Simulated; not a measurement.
Computed results, one entry a study.

**Lattice dynamics of KCl (model cell, started as NiAs type)**

The structure is hexagonal, space group P6_3/mmc (No. 194). The conventional cell has a = 4.189 Å, b = 4.189 Å, c = 7.391 Å, α = 90.00°, β = 90.00°, γ = 120.00°. K has 6 Cl at 3.04 Å nearest. Cl has 6 K at 3.04 Å nearest. Farther neighbours and most contacts between anions are not listed.

```xyz
4
Lattice="4.1887 0.0000 0.0000 -2.0943 3.6275 0.0000 0.0000 0.0000 7.3909" Properties=species:S:1:pos:R:3 pbc="T T T"
K     0.0000    0.0000    0.0000
K     0.0000    0.0000    3.6955
Cl    0.0000    2.4183    1.8477
Cl    2.0943    1.2092    5.5432
```

```
method                                                  : DFT LDA, scalar-relativistic, plane waves, PAW; PAW set soft_1
program                                                 : unnamed code
settings of one run                                     : cutoff 420 eV, 6×6×4 k-mesh, 3×3×2 q-mesh, fixed occupations, PAW set soft 1
cost                                                    : 4 runs, 3.6 min in all on 4 threads of Arm Neoverse V1, shared host (the runs of this entry)
notes                                                   : The structure was built from a prototype and need not be the compound’s stable phase. The program’s warnings: phonon interpolation lacks quadrupole term. The program warns that the interpolation holds no quadrupole term, so branches close to Γ can be off in this crystal. The PAW files were made for PBE and serve the other functionals too. The starting cell was built on a prototype and not taken from a measurement, so the phase need not exist. With the macroscopic field of the longitudinal modes the top of the zone-centre spectrum lies at 229 cm⁻¹, against 180 cm⁻¹ without it. These are harmonic frequencies at zero temperature: anharmonic shifts, linewidths and thermal expansion are left out.
space group after relaxation (within 0.01 Å)            : P6_3/mmc
volume per atom                                         : 28.1 Å³
gap on the k-mesh                                       : 5.03 eV
highest optical mode at the zone centre (no LO-TO term) : 180 cm⁻¹
top of the zone-centre spectrum with the field          : 229 cm⁻¹
lowest optical zone-centre mode                         : 102 cm⁻¹
mean high-frequency dielectric constant                 : 2.51
mean static dielectric constant                         : 4.81
largest Born charge (third of the trace)                : 1.11 e
lowest mode on the q mesh (acoustic modes at Γ apart)   : 42.4 cm⁻¹
highest frequency on the path or at a solved wavevector : 230 cm⁻¹
zero-point energy per atom                              : 23.4 meV
heat capacity at 300 K                                  : 24.1 J/(mol atoms K)
vibrational entropy at 300 K                            : 39.6 J/(mol atoms K)
Debye temperature (second moment)                       : 246 K
imaginary modes on the 3×3×2 q mesh                     : none
```

The structure is a minimum as far as tested: no mode is imaginary at the 6 irreducible wavevectors of the 3×3×2 mesh, and the softest away from the acoustic zeros lies at 42 cm⁻¹. Without the field, the optical modes at Γ span 102 to 180 cm⁻¹.

[Logs are printed without paths, hosts, clocks, repeated set-up lines and the standing remarks that a program may print on its own settings, such as how far it seeks lower states.]

[Hosts, paths, dates, database ids (printed as entryN), source tags and the programs' standing remarks are cut or masked in the printed files.]
